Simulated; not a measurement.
# Calculated records

```xyz
3
Lattice="3.573 0.162 0.000 -1.647 2.852 0.000 0.000 0.000 21.556" Properties=species:S:1:pos:R:3 subject="2H-VSeTe monolayer in a perpendicular field" method="plane-wave DFT, PBE+U-D3(BJ), built-in PAW (and 2 further levels or steps)" program="unnamed code" settings_of_one_run="cutoff 420 eV, 18×18×1 k-mesh, Fermi-Dirac occupations, smearing width 0.05 eV, collinear spin, 1 layers, stack 2H-VSeTe monolayer, Hubbard terms V d U_eff 3 eV, starting moments -0.1 2.04 -0.21 μB" cost="10 runs, 22 min in all on 4 threads of AMD EPYC 9R45, shared host (the runs of this entry)" notes="The run is spin-polarised, with a total moment of 1.98 μB a cell (absolute 2.96). The program’s warnings: filled band counts differ across k points, stability check not made and xc potential rough in thin density. There is no gap over 0.03 eV, with or without the field. Spin-orbit coupling is left out, which matters for the bands of elements this heavy." gap_without_field="none" work_function_upper_face="5.92 eV" step_between_the_vacuum_levels="0.910 eV" equivalent_conductor_thickness_atoms_held="6.05 Å" equivalent_conductor_thickness_atoms_relaxed="6.05 Å"
Te    0.115    1.968    9.000
V    -0.032   -0.018   11.020
Se    0.103    1.961   12.556
```

[Logs are printed without paths, hosts, clocks, repeated set-up lines and the standing remarks that a program may print on its own settings, such as how far it seeks lower states.]

[Hosts, paths, dates, database ids (printed as entryN), source tags and the programs' standing remarks are cut or masked in the printed files.]

[Maps of the electrostatic potential energy from the program leave out the sawtooth potential of an applied field or a dipole correction, so their vacuum need not be flat; planar profiles and work functions include it.]
